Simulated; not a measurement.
# I on Mo(110): change of the work function, part 3 of 5

Aim: the work function of Mo(110) at several coverages of I (hollow site), and the dipole that each adsorbate carries.

Plane-wave DFT, PBE, built-in PAW (the session's first sound run).

So far, work function, upper face (eV): step 2 (the clean slab) 4.60; step 3 (37 atoms, coverage 0.111 ML, cell 3x3) 4.24.

## (4) The covered slab, k-mesh 6×6×1, coverage 0.25 ML

System of this step: Mo16I (I/Mo(110)). The cell holds 17 atoms: 16 Mo and 1 I. Its edges and angles: a = 5.456 Å, b = 5.456 Å, c = 27.301 Å, α = 90.0°, β = 90.0°, γ = 70.5°. Vacuum lies along c.

Another coverage, to see how the dipoles act on each other as their distance changes.

input.yaml

```yaml
crystal:
  lattice:
    - [4.4547727214, -3.15, 0.0]
    - [4.4547727214, 3.15, 0.0]
    - [0.0, 0.0, 27.3009872468]
  atoms:
    - { symbol: Mo, position: [0.0, 0.0, 0.3296584083] }
    - { symbol: Mo, position: [0.25, 0.25, 0.4112447019] }
    - { symbol: Mo, position: [0.0, 0.0, 0.493645376] }
    - { symbol: Mo, position: [0.25, 0.25, 0.5722561501] }
    - { symbol: Mo, position: [0.0, 0.5, 0.3296584083] }
    - { symbol: Mo, position: [0.25, 0.75, 0.4112447019] }
    - { symbol: Mo, position: [0.0, 0.5, 0.493645376] }
    - { symbol: Mo, position: [0.25, 0.75, 0.5722561501] }
    - { symbol: Mo, position: [0.5, 0.0, 0.3296584083] }
    - { symbol: Mo, position: [0.75, 0.25, 0.4112447019] }
    - { symbol: Mo, position: [0.5, 0.0, 0.493645376] }
    - { symbol: Mo, position: [0.75, 0.25, 0.5722561501] }
    - { symbol: Mo, position: [0.5, 0.5, 0.3296584083] }
    - { symbol: Mo, position: [0.75, 0.75, 0.4112447019] }
    - { symbol: Mo, position: [0.5, 0.5, 0.493645376] }
    - { symbol: Mo, position: [0.75, 0.75, 0.5722561501] }
    - { symbol: I, position: [0.42, 0.42, 0.6703415917] }
kpoints:
  mp_grid: { grid: [6, 6, 1] }
hamiltonian:
  xc: pbe
scf:
  occupations: { method: fermi_dirac, width: 0.1 }
  convergence: { dr2_threshold: 1.0e-08 }
efield:
  axis: 3
  dipole_correction: true
  ramp_position: 0.97
  ramp_width: 0.06
relax:
  f_tol: 0.02
  max_steps: 60
  constraints: [{ sites: [0, 1, 4, 5, 8, 9, 12, 13] }]
output:
  bader: true
  dos: { projected: true, e_range: [-8, 4] }
  write_potential: true
  write_density: true
  volumetric_format: npy
  elf: true
```

Run with:

```bash
> dft run input.yaml --threads 4 --pin off --max-ram 12288MiB --backend cpu --events-out ev --progress --plain --runs-dir out
```

Numbers of over 12 decimals in the logs are rounded to 6 here.

Log:

```text
[...]
Crystal: 17 atoms, lattice volume = 766.204 Å³
Basis set: ecut = 420 eV, 14979 PW (Γ), exchange–correlation on 80×80×384 points (8 copies of the dense FFT grid, shifted against one another)
Bands: 145, of which v1, the nominal top of the filled ones, is band 121 counted from 1 (120 counted from 0)
Symmetry: 2 space group operations
[...]
k-points: 13 of 36 (time reversal used)
[...]
SCF iter   1: F=—  HF=-86801.507374 eV  |F-HF|=—  |Δ(HF+E_count)|=         —  Δρ=4.40e-3  dr2=1.27e0  ethr=1.77e-3  p=0.092 e·Å  D=2.17e-2 V/Å  ΔV_dip=-0.59 eV  dr2_dipole=2.08e-1  V_vac-E_F(+/−)=4.20/4.80 eV  ⟨swp⟩=9.6  Hψ=9275  notcnv=0
[...]
SCF iter  10: F=-86801.472443 eV  HF=-86801.472443 eV  |F-HF|=9.69e-9  |Δ(HF+E_count)|=   3.11e-8  Δρ=4.28e-7  dr2=2.62e-9  ethr=4.15e-12  p=0.011 e·Å  D=2.51e-3 V/Å  ΔV_dip=-0.07 eV  dr2_dipole=3.45e-10  V_vac-E_F(+/−)=4.57/4.64 eV  ⟨swp⟩=10.2  Hψ=13222  notcnv=0
SCF 1 converged in 10 iterations: F = -86801.472443 eV  dr2 = 2.62e-9
[...]
relax step   1: F+E_penalty+E_count = -86801.47244327 eV  Δ(F+E_penalty+E_count) = +0.000e0 eV  max|allowed force component| = 1.346e0 eV/Å  Δτ_max = 0.0000 Å  (10 SCF iters, accepted)
[...]
SCF iter  10: F=-86801.729143 eV  HF=-86801.729143 eV  |F-HF|=4.86e-9  |Δ(HF+E_count)|=   1.80e-8  Δρ=3.41e-7  dr2=1.23e-9  ethr=4.15e-12  p=0.071 e·Å  D=1.67e-2 V/Å  ΔV_dip=-0.46 eV  dr2_dipole=2.56e-12  V_vac-E_F(+/−)=4.19/4.64 eV  ⟨swp⟩=11.5  Hψ=13346  notcnv=0
SCF 2 converged in 10 iterations: F = -86801.729143 eV  dr2 = 1.23e-9
relax step   2: F+E_penalty+E_count = -86801.72914340 eV  Δ(F+E_penalty+E_count) = -2.567e-1 eV  max|allowed force component| = 6.255e-1 eV/Å  Δτ_max = 0.1941 Å  (10 SCF iters, accepted)
SCF iter   1: F=—  HF=-86801.799002 eV  |F-HF|=—  |Δ(HF+E_count)|=         —  Δρ=4.02e-3  dr2=1.83e-1  ethr=8.95e-4  p=0.071 e·Å  D=1.67e-2 V/Å  ΔV_dip=-0.46 eV  dr2_dipole=3.90e-2  V_vac-E_F(+/−)=4.19/4.64 eV  ⟨swp⟩=5.1  Hψ=4128  notcnv=0
[...]
SCF iter   9: F=-86801.767907 eV  HF=-86801.767907 eV  |F-HF|=1.52e-8  |Δ(HF+E_count)|=   2.32e-8  Δρ=8.00e-7  dr2=9.15e-9  ethr=4.15e-12  p=0.110 e·Å  D=2.61e-2 V/Å  ΔV_dip=-0.71 eV  dr2_dipole=2.07e-10  V_vac-E_F(+/−)=3.93/4.65 eV  ⟨swp⟩=9.0  Hψ=15303  notcnv=0
SCF 3 converged in 9 iterations: F = -86801.767907 eV  dr2 = 9.15e-9
relax step   3: F+E_penalty+E_count = -86801.76790737 eV  Δ(F+E_penalty+E_count) = -3.876e-2 eV  max|allowed force component| = 4.921e-1 eV/Å  Δτ_max = 0.1958 Å  (9 SCF iters, accepted)
[...]
relax step   4: F+E_penalty+E_count = -86801.76691072 eV  Δ(F+E_penalty+E_count) = +9.967e-4 eV  max|allowed force component| = 3.347e-1 eV/Å  Δτ_max = 0.2000 Å  (10 SCF iters, rejected (line search))
[...]
relax step   5: F+E_penalty+E_count = -86801.78443418 eV  Δ(F+E_penalty+E_count) = -1.653e-2 eV  max|allowed force component| = 2.730e-1 eV/Å  Δτ_max = 0.0622 Å  (10 SCF iters, accepted)
SCF iter   1: F=—  HF=-86801.794653 eV  |F-HF|=—  |Δ(HF+E_count)|=         —  Δρ=1.57e-3  dr2=3.40e-2  ethr=2.51e-5  p=0.099 e·Å  D=2.34e-2 V/Å  ΔV_dip=-0.64 eV  dr2_dipole=1.27e-3  V_vac-E_F(+/−)=4.01/4.65 eV  ⟨swp⟩=3.2  Hψ=3650  notcnv=0
[...]
SCF iter   8: F=-86801.792782 eV  HF=-86801.792782 eV  |F-HF|=1.39e-8  |Δ(HF+E_count)|=   1.01e-7  Δρ=7.25e-7  dr2=5.06e-9  ethr=4.15e-12  p=0.102 e·Å  D=2.41e-2 V/Å  ΔV_dip=-0.66 eV  dr2_dipole=3.08e-10  V_vac-E_F(+/−)=3.99/4.65 eV  ⟨swp⟩=11.0  Hψ=14495  notcnv=0
SCF 6 converged in 8 iterations: F = -86801.792782 eV  dr2 = 5.06e-9
relax step   6: F+E_penalty+E_count = -86801.79278232 eV  Δ(F+E_penalty+E_count) = -8.348e-3 eV  max|allowed force component| = 1.957e-2 eV/Å  Δτ_max = 0.0351 Å  (8 SCF iters, accepted)
[...]
WARN: The output density's exchange-correlation potential varies sharply where the density is thin. Do not read a vacuum level from v_tot or v_xc, or from such a field of the output density. On a cell that repeats whose density bears no net charge and no dipole along the vacuum's axis use v_es (v_loc + v_h of the components); under efield.dipole_correction with no amplitude use v_es + v_field, which holds any externa [...]
SCF converged after 8 iterations
Free energy (F): -86801.792782 eV
[...]
Internal energy: -86801.339668 eV  (E = F + TS)
E sigma→0 (E₀):  -86801.566225 eV
Entropy (-TS):   -0.453115 eV (-26.654 meV/atom)
Fermi energy:    4.653965 eV
Dipole field:    D = 0.024071 V/Å  (p = 0.101926 e·Å, saw-weighted, corrected)
Work function:   Φ+ = 3.9904 eV   Φ− = 4.6476 eV
[...]
--- Forces (eV/Å), atoms counted from 1 ---
  atom   1  Mo    -0.00476689    -0.00000000     0.48571596
  atom   2  Mo     0.06102654     0.00000000    -0.60342879
  atom   3  Mo     0.00735617     0.00000000    -0.00143170
  atom   4  Mo     0.01578598     0.00000000    -0.01957388
  atom   5  Mo     0.01289523    -0.03468100     0.55004548
  atom   6  Mo    -0.01283052     0.04208746    -0.40119453
  atom   7  Mo    -0.00316668    -0.00164393     0.00316751
  atom   8  Mo    -0.00516979    -0.01060403     0.01554956
  atom   9  Mo     0.01289523     0.03468100     0.55004548
  atom  10  Mo    -0.01283052    -0.04208746    -0.40119453
  atom  11  Mo    -0.00316668     0.00164393     0.00316751
  atom  12  Mo    -0.00516979     0.01060403     0.01554956
  atom  13  Mo    -0.03153778    -0.00000000     0.43221979
  atom  14  Mo    -0.03590055     0.00000000    -0.61881901
  atom  15  Mo    -0.00309212     0.00000000    -0.00874032
  atom  16  Mo     0.01177538    -0.00000000    -0.00178669
  atom  17  I     -0.00412866    -0.00000000     0.00066835
  max |Σ_I F_I| component: 4.03e-5 eV/Å
--- Band table (eV; the first three rows and the last of 13) ---
  k-point 0: bands = [... 117 lower, 5.2432, 5.3808, 5.5148, 5.5812, 5.6855, 5.7601, 5.7688, 5.8183, ... 20 higher]
  k-point 1: bands = [... 117 lower, 5.0434, 5.1168, 5.2636, 5.3167, 5.3633, 5.5797, 5.6527, 5.6853, ... 20 higher]
  k-point 2: bands = [... 117 lower, 4.2422, 4.3791, 4.4924, 4.7474, 4.9798, 5.1386, 5.2214, 5.3833, ... 20 higher]
  k-point 12: bands = [... 117 lower, 3.9308, 3.9337, 3.9382, 3.9658, 4.0442, 4.0909, 4.3296, 4.4348, ... 20 higher]
--- Relaxed structure (6 steps of the walk, 5 accepted, 0 SCFs on fresh bases) ---
  F+E_penalty+E_count = -86801.79278232 eV   max|allowed force component| = 1.957e-2 eV/Å
  atoms:
    - { symbol: Mo, position: [0.0, 0.0, 0.329658] }
    - { symbol: Mo, position: [0.25, 0.25, 0.4112447019] }
    - { symbol: Mo, position: [0.00170117, 0.00170117, 0.492164] }
    - { symbol: Mo, position: [0.240752, 0.240752, 0.574417] }
    - { symbol: Mo, position: [2.7755575615628914e-17, 0.5, 0.329658] }
    - { symbol: Mo, position: [0.250000, 0.75, 0.4112447019] }
    - { symbol: Mo, position: [0.000399743, 0.499585, 0.494236] }
    - { symbol: Mo, position: [0.253498, 0.750477, 0.572941] }
    - { symbol: Mo, position: [0.5, 2.7755575615628914e-17, 0.329658] }
    - { symbol: Mo, position: [0.75, 0.250000, 0.4112447019] }
    - { symbol: Mo, position: [0.499585, 0.000399743, 0.494236] }
    - { symbol: Mo, position: [0.750477, 0.253498, 0.572941] }
    - { symbol: Mo, position: [0.5, 0.5, 0.329658] }
    - { symbol: Mo, position: [0.75, 0.75, 0.4112447019] }
    - { symbol: Mo, position: [0.499358, 0.499358, 0.493333] }
    - { symbol: Mo, position: [0.754961, 0.754961, 0.571492] }
    - { symbol: I, position: [0.432259, 0.432259, 0.658122] }
--- Bader charges: 17 sites ---
  site symbol  charge [e]  shift [e]
     0     Mo     -0.0542     0.0000
     1     Mo      0.0548     0.0000
     2     Mo      0.0311     0.0000
     3     Mo      0.0793     0.0001
     4     Mo     -0.0525     0.0000
     5     Mo      0.0488     0.0000
     6     Mo      0.0637     0.0000
     7     Mo      0.0651     0.0001
     8     Mo     -0.0525     0.0000
     9     Mo      0.0488     0.0000
    10     Mo      0.0637     0.0000
    11     Mo      0.0651     0.0001
    12     Mo     -0.0576     0.0000
    13     Mo      0.0434     0.0000
    14     Mo      0.0495     0.0000
    15     Mo      0.0200     0.0000
    16      I     -0.4166     0.0002
  estimated error of the sums over rays = 8.0e-4 e
```

It took 5.9 min on 4 threads of Arm Neoverse V1, shared host; peak memory 3.1 GiB.

Step by step:

```
step  energy less that of the first step (eV)  largest force component (eV/Å)
   1                                   0.0000                          1.3463
   2                                  -0.2567                          0.6255
   3                                  -0.2955                          0.4921
   4                                  -0.2945                          0.3347
   5                                  -0.3120                          0.2730
   6                                  -0.3203                          0.0196
```

Relaxation step 4 was tried and not accepted.

Forces are held to the 2 operations that the run works with; a distortion that breaks them can't arise in this run.

The atoms that moved most (Å):

| atom | dx | dy | dz | length |
| --- | --- | --- | --- | --- |
| I17 | 0.109 | 0.000 | -0.334 | 0.351 |
| Mo4 | -0.082 | 0.000 | 0.059 | 0.101 |
| Mo16 | 0.044 | 0.000 | -0.021 | 0.049 |
| Mo3 | 0.015 | 0.000 | -0.040 | 0.043 |
| Mo12 | 0.018 | 0.010 | 0.019 | 0.027 |
| Mo8 | 0.018 | -0.010 | 0.019 | 0.027 |
| Mo11 | 0.000 | 0.003 | 0.016 | 0.016 |
| Mo7 | 0.000 | -0.003 | 0.016 | 0.016 |

Final coordinates:

```xyz
17
Lattice="4.4548 -3.1500 0.0000 4.4548 3.1500 0.0000 0.0000 0.0000 27.3010" Properties=species:S:1:pos:R:3
Mo    0.0000    0.0000    9.0000
Mo    2.2274    0.0000   11.2274
Mo    0.0152    0.0000   13.4366
Mo    2.1450    0.0000   15.6822
Mo    2.2274    1.5750    9.0000
Mo    4.4548    1.5750   11.2274
Mo    2.2273    1.5724   13.4931
Mo    4.4725    1.5655   15.6419
Mo    2.2274   -1.5750    9.0000
Mo    4.4548   -1.5750   11.2274
Mo    2.2273   -1.5724   13.4931
Mo    4.4725   -1.5655   15.6419
Mo    4.4548    0.0000    9.0000
Mo    6.6822    0.0000   11.2274
Mo    4.4491    0.0000   13.4685
Mo    6.7264    0.0000   15.6023
I     3.8512    0.0000   17.9674
```

This step gave:

| Item | Value |
| --- | --- |
| energy at zero smearing | -86801.5662 eV |
| work function, upper face | 3.990 eV |
| work function, lower face | 4.648 eV |
| dipole along the normal | 0.1019 e·Å |
| step between the vacuum levels | -0.6572 eV |

The density of states has structure finer than the step of the table below, so its rows give means over 0.2 eV, whole bins alone (the curve runs from -8 to 1.5 eV). Peaks (eV: height): -3.85: 27.3, -3.28: 29.9, -3.19: 33.8, -2.92: 28.9, -2.71: 33.7, -2.41: 29.4, -2.02: 26.9.

The density of states by energy, zero at the Fermi level; means over each step:

```
energy (eV)  density of states (states/eV a cell)
       -7.0                                     0
       -6.8                                 0.104
       -6.6                                 0.899
       -6.4                                 0.881
       -6.2                                  1.00
       -6.0                                  1.08
       -5.8                                  1.32
       -5.6                                  2.78
       -5.4                                  3.60
       -5.2                                  6.30
       -5.0                                  9.99
       -4.8                                  17.9
       -4.6                                  16.5
       -4.4                                  21.5
       -4.2                                  21.1
       -4.0                                  18.9
       -3.8                                  23.7
       -3.6                                  22.3
       -3.4                                  17.6
       -3.2                                  26.3
       -3.0                                  23.7
       -2.8                                  24.9
       -2.6                                  21.2
       -2.4                                  20.2
       -2.2                                  21.9
       -2.0                                  20.4
       -1.8                                  21.6
       -1.6                                  24.0
       -1.4                                  20.5
       -1.2                                  18.0
       -1.0                                  14.5
       -0.8                                  14.1
       -0.6                                  13.5
       -0.4                                  12.6
       -0.2                                  12.5
        0.0                                  13.8
        0.2                                  16.2
        0.4                                  18.3
        0.6                                  21.0
        0.8                                  20.9
        1.0                                  24.3
        1.2                                  23.8
        1.4                                  22.9
```

Projected DOS per atom over height of the atomic layer and energy from the Fermi level. Layers: Mo4 Mo4 Mo4 Mo4 I from below.

Values in states/eV, 22 rows by 5 columns, each cell a mean:
```
1.36 1.54 1.40 1.44 0.30
1.39 1.32 1.28 1.32 0.24
1.44 0.97 0.87 1.18 0.18
1.11 0.59 0.52 0.99 0.18
1.20 0.48 0.45 0.96 0.19
1.15 0.53 0.55 1.17 0.25
1.73 0.83 0.80 1.36 0.24
1.62 1.19 1.22 1.44 0.27
1.38 1.18 1.22 1.36 0.41
1.47 1.36 1.31 1.25 0.40
1.14 1.78 1.82 1.10 0.93
1.01 1.18 1.29 1.24 1.39
1.25 1.48 1.21 0.99 1.43
0.61 1.51 1.43 0.93 2.59
0.40 1.20 1.39 0.76 1.63
0.10 0.32 0.36 0.35 1.52
0.06 0.15 0.14 0.16 0.46
0.02 0.09 0.10 0.04 0.05
0.02 0.08 0.09 0.03 0.03
0.00 0.00 0.00 0.00 0.00
0.00 0.00 0.00 0.00 0.00
0.00 0.00 0.00 0.00 0.00
```
Columns: height of the atomic layer (Å) from 9 to 18.0; rows upwards: energy from the Fermi level (eV) from -7.96 to 1.45.

ELF in the ca plane at fractional y = 0.000, with atoms of Mo within 0.2 Å of it. It is the smooth field of the valence electrons, not physical close to the nuclei.

Values, 8 rows by 16 columns, each cell a mean:
```
0.64 0.35 0.32 0.33 0.61 0.44 0.35 0.38 0.32 0.05 0.00 0.00 0.00 0.00 0.00 0.00
0.33 0.37 0.30 0.39 0.31 0.32 0.34 0.38 0.26 0.04 0.01 0.00 0.00 0.00 0.00 0.00
0.41 0.35 0.30 0.36 0.37 0.32 0.33 0.35 0.20 0.05 0.03 0.01 0.00 0.00 0.00 0.00
0.61 0.37 0.35 0.33 0.60 0.52 0.35 0.36 0.18 0.05 0.03 0.01 0.00 0.00 0.00 0.00
0.64 0.35 0.32 0.32 0.59 0.47 0.35 0.36 0.21 0.03 0.01 0.00 0.00 0.00 0.00 0.00
0.33 0.37 0.30 0.39 0.32 0.34 0.36 0.37 0.26 0.03 0.00 0.00 0.00 0.00 0.00 0.00
0.41 0.35 0.30 0.36 0.38 0.33 0.37 0.38 0.32 0.05 0.00 0.00 0.00 0.00 0.00 0.00
0.61 0.37 0.35 0.34 0.60 0.50 0.37 0.40 0.34 0.06 0.00 0.00 0.00 0.00 0.00 0.00
```
Columns run along c (16.0 Å, from fractional 0.32 to 0.91 of the cell), rows up along a (5.5 Å). Atoms in or near the plane, at fractional coordinates: Mo at (0.33, 0.00), Mo at (0.49, 0.00), Mo at (0.33, 0.50), Mo at (0.49, 0.50).

Electrostatic potential energy in the ca plane at fractional y = 0.000, with atoms of Mo within 0.2 Å of it. With pseudopotentials it is smooth inside the atoms' cores, unlike the true potential.

Ten even steps from '0' (-67 eV) to '9' (9 eV), each cell a mean:
```
00279999997300168999999999999999999999999999
33589999998633589999999999999999999999999999
77899999999877899999999999999999999999999999
88999988999988999998999999999999999999999999
77899999999877889999999999999999999999999999
23589999998632479999999999999999999999999999
00279999998300158999999999999999999999999999
00269999997200048999999999999999999999999999
01479999998510268999999999999999999999999999
55789999999765689999999999999999999999999999
88999988999988899988999999999999999999999999
88999988999988899998999999999999999999999999
55789999998755689999999999999999999999999999
01479999998410269999999999999999999999999999
00269999997200158999999999999999999999999999
```
Columns run along c (16.0 Å, from fractional 0.32 to 0.91 of the cell; values clipped at the 3rd and 97th percentile), rows up along a (5.5 Å). Atoms in or near the plane, at fractional coordinates: Mo at (0.33, 0.00), Mo at (0.49, 0.00), Mo at (0.33, 0.50), Mo at (0.49, 0.50).

Valence density in the ca plane at fractional y = 0.000, with atoms of Mo within 0.2 Å of it. It is the smooth field of the valence electrons, not physical close to the nuclei.

Ten steps, logarithmic in the rise over the least value, from '0' (0.0 e/Å³) to '9' (6.5 e/Å³), each cell a mean:
```
99853333335899864333321100000000000000000000
88643333334688743333321100000000000000000000
55433333333455433334321100000000000000000000
44333344333344333344322100000000000000000000
55433333333455443344321100000000000000000000
88643333334688753333321100000000000000000000
99853333334899964333321100000000000000000000
99864333335899974333321100000000000000000000
99753333334799864333321100000000000000000000
76543333333567643344332100000000000000000000
44333344333344433344432100000000000000000000
44333344333344433344332100000000000000000000
77543333333577643334322100000000000000000000
99753333334799853333321100000000000000000000
99864333335899964333321100000000000000000000
```
Columns run along c (16.0 Å, from fractional 0.32 to 0.91 of the cell), rows up along a (5.5 Å). Atoms in or near the plane, at fractional coordinates: Mo at (0.33, 0.00), Mo at (0.49, 0.00), Mo at (0.33, 0.50), Mo at (0.49, 0.50).

The relaxation took 6 steps and lowered the energy by 0.32 eV; the largest force on the free atoms ends at 0.020 eV/Å.

By hand: a sheet of dipoles makes a step −p/(ε₀A) in the electron's potential. With e/ε₀ = 180.95 V·Å, p = 0.1019 e·Å and A = 28.07 Å², that is −180.95 × (0.1019) / 28.07 = -0.657 eV, and the two vacuum levels of the run differ by -0.657 eV.

The covered face has 3.99 eV, -0.61 eV against the clean one; the bare back face has moved by -0.05 eV, a measure of how thin the slab is.

(Part 3 of 5 ends here.)

[Logs are printed without paths, hosts, clocks, repeated set-up lines and the standing remarks that a program may print on its own settings, such as how far it seeks lower states.]

[Hosts, paths, dates, database ids (printed as entryN), source tags and the programs' standing remarks are cut or masked in the printed files.]

[Maps of the electrostatic potential energy from the program leave out the sawtooth potential of an applied field or a dipole correction, so their vacuum need not be flat; planar profiles and work functions include it.]
